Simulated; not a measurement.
# HfO2 (model cell, started as CdI2 type): modes against epitaxial strain, part 2 of 3

How do the modes of HfO2 (model cell, started as CdI2 type) change when it is clamped to substrates of other lattice constants?

DFT PBEsol, scalar-relativistic, plane waves, PAW.

So far: The structure; Rough relaxation; Bringing the structure to rest.

The structure was built from a prototype and need not be the compound's stable phase.

**4. Relaxing to small forces for the phonons**

Phonons need a cell at rest on their own settings, so the relaxation is repeated with tight tolerances on forces and stress, using the mesh and the filling of the phonon run that follows.

The input, input.yaml:

```yaml
crystal:
  lattice:
    - [3.2191591514, 0.0, 0.0]
    - [-1.6095795757, 2.7878736039, 0.0]
    - [0.0, 0.0, 5.1347023793]
  atoms:
    - { symbol: Hf, position: [0.0, 0.0, 0.0] }
    - { symbol: O, position: [0.3333333333, 0.6666666667, 0.1879374132] }
    - { symbol: O, position: [0.6666666667, 0.3333333333, 0.8120625868] }
kpoints:
  mp_grid: { grid: [9, 9, 4] }
hamiltonian:
  xc: pbesol
scf:
  occupations: { method: fixed }
output:
  forces: true
  stress: true
  eigenvalues: true
relax:
  adjacent_minimum: "off"
  f_tol: 0.001
  max_steps: 60
  cell: { stress_tol: 0.01 }
```

Launch:

```
$ dft run input.yaml --threads 8 --pin off --max-ram 14336MiB --backend cpu --events-out ev --progress --plain --runs-dir out
```

Numbers of over 12 decimals in the logs are rounded to 6 here.

What it wrote:

```text
[...]
Crystal: 3 atoms, lattice volume = 46.082 Å³
Basis set: ecut = 420 eV, 929 PW (Γ), exchange–correlation on 48×48×72 points (8 copies of the dense FFT grid, shifted against one another)
Bands: 23, of which v1, the nominal top of the filled ones, is band 19 counted from 1 (18 counted from 0)
Symmetry: 12 space group operations
[...]
k-points: 43 of 324
[...]
k-point 42: bands = [... 15 lower, 4.9939, 6.8266, 6.8266, 7.2080, 13.2152, 14.4374, 14.4374, 18.3182]
--- Relaxed structure (10 steps of the walk, 10 accepted, 5 SCFs on fresh bases) ---
[...]
cell:  # Å, volume = 46.8394 Å³
    - [3.219073, 0, 0.0]
    - [-1.609537, 2.787799, 0]
    - [0, 0, 5.219378]
  atoms:
    - { symbol: Hf, position: [0, 0, 0] }
    - { symbol: O, position: [0.333333, 0.666667, 0.184902] }
    - { symbol: O, position: [0.666667, 0.333333, 0.815098] }
[key lines of the parts left out:]
SCF converged after 7 iterations
Free energy (F): -16724.462842 eV
Fermi energy:    7.933725 eV
P = ⅓ Tr σ = 0.0062 GPa (0.062 kbar)
```

It took 30 s on 8 threads of Arm Neoverse N1, shared host; peak memory 0.41 GiB; 80 s of CPU time.

Relaxation path:

```tsv
step	energy less that of the first step (eV)	largest force component (eV/Å)	pressure (GPa)	volume (Å³)
1	0.0000	0.0016	0.02	46.08
2	0.0002	0.0015	0.00	46.14
3	0.0006	0.0003	0.01	46.24
4	0.0006	0.0001	0.00	46.24
5*	-0.0001	0.0001	0.02	46.24
6	0.0004	0.0003	0.00	46.39
7*	-0.0002	0.0003	0.02	46.39
8	0.0003	0.0003	0.01	46.52
9	0.0005	0.0001	0.00	46.56
10*	-0.0002	0.0001	0.01	46.56
11	0.0003	0.0000	0.01	46.70
12	0.0005	0.0000	0.00	46.73
13*	-0.0001	0.0001	0.00	46.73
14	0.0003	0.0007	0.00	46.84
15*	-0.0002	0.0007	0.01	46.84
```

Relaxation steps marked * repeat the geometry before them on a plane-wave basis chosen anew for their cell, so energy and pressure can jump there.

Forces are held to the 12 operations that the run works with; a distortion that breaks them can't arise in this run.

```tsv
conventional cell, symmetrised	before	after	change
a (Å)	3.219	3.219	-0.0 %
b (Å)	3.219	3.219	-0.0 %
c (Å)	5.135	5.219	+1.6 %
volume (Å³/atom)	15.36	15.61	+1.6 %
```

The atoms that moved most (Å, as changes of fractional coordinates times the final cell):

```tsv
atom	dx	dy	dz	length
O2	0.000	0.000	-0.016	0.016
O3	0.000	0.000	0.016	0.016
```

The relaxed structure:

```cif
data_structure
_symmetry_space_group_name_H-M 'P 1'
_symmetry_Int_Tables_number 1
_cell_length_a 3.2191
_cell_length_b 3.2191
_cell_length_c 5.2194
_cell_angle_alpha 90.000
_cell_angle_beta 90.000
_cell_angle_gamma 120.000
_cell_volume 46.84
loop_
_atom_site_label
_atom_site_type_symbol
_atom_site_fract_x
_atom_site_fract_y
_atom_site_fract_z
_atom_site_occupancy
Hf1 Hf 0.00000 0.00000 0.00000 1
O2 O 0.33333 0.66667 0.18490 1
O3 O 0.66667 0.33333 0.81510 1
```

Numbers from this step:

* pressure: 0.006183 GPa
* gap on the k-mesh: 4.791 eV
* volume per atom: 15.61 Å³
* direct gap on mesh: 5.036 eV

The largest force component left is 0.65 meV/Å and the pressure is 0.006 GPa, within the tolerances set. The cell now holds 15.61 Å³/atom.

**5. Modes under strain, biaxial strain 0 %**

The zone-centre modes at this strain show which mode softens. The response to a homogeneous field gives the Born charges and the dielectric tensor, and its change with displacement the Raman tensors.

The input, input.yaml:

```yaml
crystal:
  lattice:
    - [3.2190734633, 0.0, 0.0]
    - [-1.6095367316, 2.7877993959, 0.0]
    - [0.0, 0.0, 5.2193783254]
  atoms:
    - { symbol: Hf, position: [0.0, 0.0, 0.0] }
    - { symbol: O, position: [0.3333333333, 0.6666666667, 0.1849017656] }
    - { symbol: O, position: [0.6666666667, 0.3333333333, 0.8150982344] }
kpoints:
  mp_grid: { grid: [9, 9, 4] }
hamiltonian:
  xc: pbesol
scf:
  occupations: { method: fixed }
output:
  eigenvalues: true
phonons:
  method: dfpt
  dielectric: true
  rigid_motions: translations
  raman: true
```

What it wrote:

```text
[...]
Crystal: 3 atoms, lattice volume = 46.839 Å³
Basis set: ecut = 420 eV, 941 PW (Γ), exchange–correlation on 48×48×72 points (8 copies of the dense FFT grid, shifted against one another)
Bands: 23, of which v1, the nominal top of the filled ones, is band 19 counted from 1 (18 counted from 0)
Symmetry: 12 space group operations
k-points: 95 of 324 (irreducible under 2 space group operations, time reversal used)
[...]
SCF iter   1: F=—  HF=-16724.486786 eV  |F-HF|=—  |Δ(HF+E_count)|=         —  Δρ=1.55e-2  dr2=9.85e-2  ethr=1.77e-3  ⟨swp⟩=4.3  Hψ=7481  notcnv=0  defer=178
[...]
SCF iter  10: F=-16724.462842 eV  HF=-16724.462842 eV  |F-HF|=4.37e-11  |Δ(HF+E_count)|=  4.44e-10  Δρ=1.95e-7  dr2=2.26e-11  ethr=1.00e-12  ⟨swp⟩=8.9  Hψ=12789  notcnv=0
SCF 1 converged in 10 iterations: F = -16724.462842 eV  dr2 = 2.26e-11
[...]
NSCF: frozen V_eff on 4 k-points
DFPT response loops at Γ: preconditioner auto → none (the input reference at scf.mixing.eps_inf says where Resta's filter doesn't serve); β = 0.50; Broyden in place of MSR1
── the response to a field inside a basis, on 10×10×6 k-points: an SCF that follows is theirs, and a resumed run solves both again ──
Bands: 20, of which v1, the nominal top of the filled ones, is band 19 counted from 1 (18 counted from 0)
k-points: 165 of 600 (irreducible under 4 space group operations)
[...]
Eigensolver: Dense (165 Hₖ)
SCF iter   1: F=—  HF=-16724.467295 eV  |F-HF|=—  |Δ(HF+E_count)|=         —  Δρ=5.88e-4  dr2=2.46e-5  ethr=1.00e-1
[...]
SCF iter   8: F=-16724.467295 eV  HF=-16724.467295 eV  |F-HF|=7.28e-12  |Δ(HF+E_count)|=  5.09e-11  Δρ=1.10e-7  dr2=1.82e-11  ethr=1.00e-12
SCF 1 converged in 8 iterations: F = -16724.467295 eV  dr2 = 1.82e-11
[...]
SCF converged after 10 iterations
Free energy (F): -16724.462842 eV
[...]
Internal energy: -16724.462842 eV  (E = F + TS)
E sigma→0 (E₀):  -16724.462842 eV
Fermi energy:    7.933722 eV
[...]
--- Band table (eV; the first three rows and the last of 95) ---
  k-point 0: bands = [... 15 lower, 4.3700, 7.6144, 7.7312, 7.7312, 13.0966, 13.0966, 13.2059, 15.7550]
  k-point 1: bands = [... 15 lower, 4.5515, 7.3014, 7.7230, 7.7230, 13.0844, 13.0844, 13.5833, 15.8298]
  k-point 2: bands = [... 15 lower, 4.7723, 6.9599, 7.7146, 7.7146, 13.0722, 13.0722, 14.0235, 15.9968]
  k-point 94: bands = [... 15 lower, 5.4421, 6.4490, 6.7286, 7.7866, 13.5522, 13.7965, 14.7790, 16.7440]
--- Phonons (Γ-DFPT): 4 representative perturbations + reference, on 95 of 324 k-points (Σ response iterations 16) ---
  k mesh reduced under 2 symmetry operations, with k and −k counted as one. Each operation leaves every solved perturbation unchanged. A smaller set is not considered because the run solves the response to a homogeneous field
  ASR residual: 8.379e-5 → 0.000e0 eV/Å²; symmetrization residual: 1.794e-5 eV/Å²
  ASR residual per site (eV/Å²): 4.53e-5 8.38e-5 8.38e-5
  Γ frequencies (cm⁻¹): 0.00 0.00 0.00 276.20 276.20 458.74 521.49 521.49 548.80
  ε∞ (high-frequency dielectric tensor):
        4.409218    -0.000000    -0.000000
       -0.000000     4.409218     0.000000
       -0.000000     0.000000     2.298077
  ε⁰ (static dielectric tensor: ions relaxed, cell fixed):
       23.482041     0.000000    -0.000000
        0.000000    23.482041    -0.000000
       -0.000000    -0.000000     3.086175
  ε⁰ − ε∞ (ionic part):
       19.072823     0.000000    -0.000000
        0.000000    19.072823    -0.000000
       -0.000000    -0.000000     0.788098
  softest optical mode at Γ: 276.20 cm⁻¹; the repairs (sum rule, projections) moved no ω² at Γ by more than (2.04 cm⁻¹)²
  Born effective charges Z* (e; rows j = field, columns β = displacement):
    site 0:
         6.13019   -0.00000   -0.00000
        -0.00000    6.13019    0.00000
        -0.00000    0.00000    2.06969
    site 1:
        -3.06509    0.00000    0.00000
         0.00000   -3.06509   -0.00000
         0.00000   -0.00000   -1.03484
    site 2:
        -3.06509    0.00000    0.00000
         0.00000   -3.06509   -0.00000
         0.00000   -0.00000   -1.03484
  Z* charge neutrality: 8.996e-5 e pre-enforcement
  k-mesh period / interband length: 29.0 Å / 1.38 Å = 20.99 at k = (0.0000, 0.0000, 0.0000), direct gap 5.365 eV — 14 or more, which is no proof of convergence
  Raman tensors (in the event stream and the table raman_tensors.tsv): an entry may err by 9.2e-3 Å², one of the second-order susceptibility by 1.2e-20 pm/V (basis, points and sum rule); their sum over the sites missed zero by 4.441e-16 Å² ahead of its enforcement
  optical modes at Γ without the LO–TO term, one row a degenerate level:
      ω (cm⁻¹)  modes    IR ((D/Å)²/amu)  static Raman (Å⁴/amu)  depolarisation
        276.20      2            63.9045                 0.0000               —
        458.74      1             3.6422                 0.0000               —
        521.49      2             0.0000                47.0457           0.750
        548.80      1             0.0000                28.5721           0.001
  optical modes at Γ + LO–TO along q̂ = [1.0000, 0.0000, 0.0000]:
      ω (cm⁻¹)  modes    IR ((D/Å)²/amu)  static Raman (Å⁴/amu)  depolarisation
        276.20      1            31.9523                 0.0000               —
        458.74      1             3.6422                 0.0000               —
        521.49      2             0.0000                47.0457           0.750
        548.80      1             0.0000                28.5721           0.001
        637.39      1            31.9523                 0.0000               —
  optical modes at Γ + LO–TO along q̂ = [0.0000, 1.0000, 0.0000]:
      ω (cm⁻¹)  modes    IR ((D/Å)²/amu)  static Raman (Å⁴/amu)  depolarisation
        276.20      1            31.9523                 0.0000               —
        458.74      1             3.6422                 0.0000               —
        521.49      2             0.0000                47.0457           0.750
        548.80      1             0.0000                28.5721           0.001
        637.39      1            31.9523                 0.0000               —
  optical modes at Γ + LO–TO along q̂ = [0.0000, 0.0000, 1.0000]:
      ω (cm⁻¹)  modes    IR ((D/Å)²/amu)  static Raman (Å⁴/amu)  depolarisation
        276.20      2            63.9045                 0.0000               —
        521.49      2             0.0000                47.0457           0.750
        531.61      1             3.6422                 0.0000               —
        548.80      1             0.0000                28.5721           0.001
```

It took 7 min on 8 threads; peak memory 2 GiB; 39 min of CPU time.

This step gave:

```yaml
sum_rule_residual_before_enforcement: 8.38e-5 eV/Å²
miss_of_the_charge_sum_rule: 9.00e-5 e
point_group: -3m
highest_optical_mode_at_the_zone_centre_no_lo_to_term: 548.8 cm⁻¹
lowest_optical_zone_centre_mode: 276.2 cm⁻¹
mean_high_frequency_dielectric_constant: 3.706
largest_born_charge_third_of_the_trace: 4.777 e
mean_static_dielectric_constant: 16.68
top_of_the_zone_centre_spectrum_with_the_field: 637.4 cm⁻¹
```

Without the LO-TO term. Patterns of degenerate modes are one choice out of their space. The modes at Γ (shares of kinetic energy by element, %):

```tsv
mode	frequency (cm⁻¹)	symmetry	Hf %	O %
1	0.0	acoustic	85	15
2	0.0	acoustic	85	15
3	0.0	acoustic	85	15
4	276.2	Eu	15	85
5	276.2	Eu	15	85
6	458.7	A2u	15	85
7	521.5	Eg	0	100
8	521.5	Eg	0	100
9	548.8	A1g	0	100
```

Displacements in mode 5 (276.2 cm⁻¹), the largest set to 1:
```
Hf1 -0.18  0.00  0.00
O2   1.00  0.00  0.00
O3   1.00  0.00  0.00
```

Displacements in mode 6 (458.7 cm⁻¹), the largest set to 1:
```
Hf1  0.00  0.00 -0.18
O2   0.00  0.00  1.00
O3   0.00  0.00  1.00
```

High-frequency dielectric tensor:

```
4.41 0.00 0.00
0.00 4.41 0.00
0.00 0.00 2.30
```

Born charge (rows field, columns displacement) (e), principal values of the symmetric part by kind of site:

```tsv
atom	atoms with these values	low	middle	high	mean
Hf1	1	2.07	6.13	6.13	4.78
O2	2	-3.07	-3.07	-1.03	-2.39
```

In full for O2:

```
-3.07  0.00  0.00
 0.00 -3.07  0.00
 0.00  0.00 -1.03
```

At this strain the lowest optical mode is real, 276 cm⁻¹, and the highest optical one lies at 549 cm⁻¹.

**6. Relaxing under biaxial strain, biaxial strain -4 %**

The plane of a and b is compressed by 4 % and clamped, as on a substrate, and the third edge and the atoms relax.

The input, input.yaml:

```yaml
crystal:
  lattice:
    - [3.0903105248, 0.0, 0.0]
    - [-1.5451552624, 2.67628742, 0.0]
    - [0.0, 0.0, 5.2193783254]
  atoms:
    - { symbol: Hf, position: [0.0, 0.0, 0.0] }
    - { symbol: O, position: [0.3333333333, 0.6666666667, 0.1849017656] }
    - { symbol: O, position: [0.6666666667, 0.3333333333, 0.8150982344] }
kpoints:
  mp_grid: { grid: [9, 9, 4] }
hamiltonian:
  xc: pbesol
scf:
  occupations: { method: fixed }
output:
  forces: true
  stress: true
  eigenvalues: true
relax:
  adjacent_minimum: "off"
  f_tol: 0.001
  max_steps: 60
  cell: { stress_tol: 0.02, fix: [a, b, gamma] }
```

What it wrote:

```text
[...]
Crystal: 3 atoms, lattice volume = 43.167 Å³
Basis set: ecut = 420 eV, 845 PW (Γ), exchange–correlation on 48×48×72 points (8 copies of the dense FFT grid, shifted against one another)
Bands: 23, of which v1, the nominal top of the filled ones, is band 19 counted from 1 (18 counted from 0)
Symmetry: 12 space group operations
[...]
k-points: 43 of 324
[...]
k-point 42: bands = [... 15 lower, 5.6465, 7.1519, 7.1519, 7.7545, 14.3365, 15.2125, 15.2125, 19.8766]
--- Relaxed structure (11 steps of the walk, 11 accepted, 6 SCFs on fresh bases) ---
[...]
cell:  # Å, volume = 44.3350 Å³
    - [3.090311, 0, 0]
    - [-1.545155, 2.676287, 0]
    - [0, 0, 5.360582]
  atoms:
    - { symbol: Hf, position: [0, 0, 0] }
    - { symbol: O, position: [0.333333, 0.666667, 0.191717] }
    - { symbol: O, position: [0.666667, 0.333333, 0.808283] }
[key lines of the parts left out:]
SCF converged after 7 iterations
Free energy (F): -16724.264602 eV
Fermi energy:    8.463493 eV
P = ⅓ Tr σ = 11.8676 GPa (118.676 kbar)
```

Run time: 33 s. Hardware: 8 threads; peak memory 0.41 GiB; 93 s of CPU time.

The steps of the relaxation:

```tsv
step	energy less that of the first step (eV)	largest force component (eV/Å)	pressure (GPa)	volume (Å³)
1	0.0000	1.3114	20.62	43.17
2	-0.0792	0.1735	11.08	43.25
3	-0.0808	0.0056	12.16	43.22
4	-0.0806	0.0001	12.16	43.27
5	-0.0803	0.0009	12.12	43.37
6*	-0.0813	0.0009	12.17	43.37
7	-0.0805	0.0009	12.10	43.56
8	-0.0800	0.0004	12.06	43.67
9*	-0.0813	0.0006	12.07	43.67
10	-0.0805	0.0007	12.00	43.89
11*	-0.0813	0.0008	12.00	43.89
12	-0.0806	0.0008	11.94	44.07
13*	-0.0814	0.0008	11.95	44.07
14	-0.0808	0.0003	11.90	44.23
15*	-0.0814	0.0003	11.90	44.23
16	-0.0810	0.0003	11.86	44.34
17*	-0.0815	0.0003	11.87	44.34
```

Relaxation steps marked * repeat the geometry before them on a plane-wave basis chosen anew for their cell, so energy and pressure can jump there.

The run keeps the 12 symmetry operations that it works with, so distortions that break them were not tested.

```tsv
conventional cell, symmetrised	before	after	change
a (Å)	3.090	3.090	-0.0 %
b (Å)	3.090	3.090	-0.0 %
c (Å)	5.219	5.361	+2.7 %
volume (Å³/atom)	14.39	14.78	+2.7 %
```

The atoms that moved most (Å, as changes of fractional coordinates times the final cell):

```tsv
atom	dx	dy	dz	length
O2	0.000	0.000	0.037	0.037
O3	0.000	0.000	-0.037	0.037
```

Final coordinates:

```xyz
3
Lattice="3.0903 0.0000 0.0000 -1.5452 2.6763 0.0000 0.0000 0.0000 5.3606" Properties=species:S:1:pos:R:3 pbc="T T T"
Hf    0.0000    0.0000    0.0000
O     0.0000    1.7842    1.0277
O     1.5452    0.8921    4.3329
```

The clamped plane carries a mean stress of 17.79 GPa, while the normal stress is relaxed to 0.02 GPa.

**7. Modes under strain, biaxial strain -4 %**

The zone-centre modes at this strain show which mode softens. The response to a homogeneous field gives the Born charges and the dielectric tensor, and its change with displacement the Raman tensors.

The input, input.yaml:

```yaml
crystal:
  lattice:
    - [3.0903105248, 0.0, 0.0]
    - [-1.5451552624, 2.67628742, 0.0]
    - [0.0, 0.0, 5.3605815514]
  atoms:
    - { symbol: Hf, position: [0.0, 0.0, 0.0] }
    - { symbol: O, position: [0.3333333333, 0.6666666667, 0.1917172164] }
    - { symbol: O, position: [0.6666666667, 0.3333333333, 0.8082827836] }
kpoints:
  mp_grid: { grid: [9, 9, 4] }
hamiltonian:
  xc: pbesol
scf:
  occupations: { method: fixed }
output:
  eigenvalues: true
phonons:
  method: dfpt
  dielectric: true
  rigid_motions: translations
  raman: true
```

What it wrote:

```text
[...]
Crystal: 3 atoms, lattice volume = 44.335 Å³
Basis set: ecut = 420 eV, 893 PW (Γ), exchange–correlation on 48×48×72 points (8 copies of the dense FFT grid, shifted against one another)
Bands: 23, of which v1, the nominal top of the filled ones, is band 19 counted from 1 (18 counted from 0)
Symmetry: 12 space group operations
k-points: 95 of 324 (irreducible under 2 space group operations, time reversal used)
[...]
666.03      1            30.3901                 0.0000               —
  optical modes at Γ + LO–TO along q̂ = [0.0000, 0.0000, 1.0000]:
      ω (cm⁻¹)  modes    IR ((D/Å)²/amu)  static Raman (Å⁴/amu)  depolarisation
        327.75      2            60.7802                 0.0000               —
        542.95      2             0.0000                36.6967           0.750
        578.34      1             3.3838                 0.0000               —
        585.75      1             0.0000                54.6779           0.006
[key lines of the parts left out:]
SCF converged after 10 iterations
Free energy (F): -16724.264602 eV
Fermi energy:    8.463494 eV
```

Wall time 6.8 min (8 threads); peak memory 2.1 GiB; 40 min of CPU time.

Without the LO-TO term. Patterns of degenerate modes are one choice out of their space. The modes at Γ (shares of kinetic energy by element, %):

```tsv
mode	frequency (cm⁻¹)	symmetry	Hf %	O %
1	0.0	acoustic	85	15
2	0.0	acoustic	85	15
3	0.0	acoustic	85	15
4	327.8	Eu	15	85
5	327.8	Eu	15	85
6	513.7	A2u	15	85
7	543.0	Eg	0	100
8	543.0	Eg	0	100
9	585.8	A1g	0	100
```

Displacements in mode 5 (327.8 cm⁻¹), the largest set to 1:
```
Hf1 -0.18  0.00  0.00
O2   1.00  0.00  0.00
O3   1.00  0.00  0.00
```

Displacements in mode 9 (585.8 cm⁻¹), the largest set to 1:
```
Hf1  0.00  0.00  0.00
O2   0.00  0.00  1.00
O3   0.00  0.00 -1.00
```

At this strain the lowest optical mode is real, 328 cm⁻¹, and the highest optical one lies at 586 cm⁻¹.

For the lowest optical zone-centre mode, step 5 gave 276 cm⁻¹; this run, with biaxial strain -4 %, gives 328 cm⁻¹ (+19 %).

[end of part 2 of 3]

[Logs are printed without paths, hosts, clocks, repeated set-up lines and the standing remarks that a program may print on its own settings, such as how far it seeks lower states.]

[Hosts, paths, dates, database ids (printed as entryN), source tags and the programs' standing remarks are cut or masked in the printed files.]
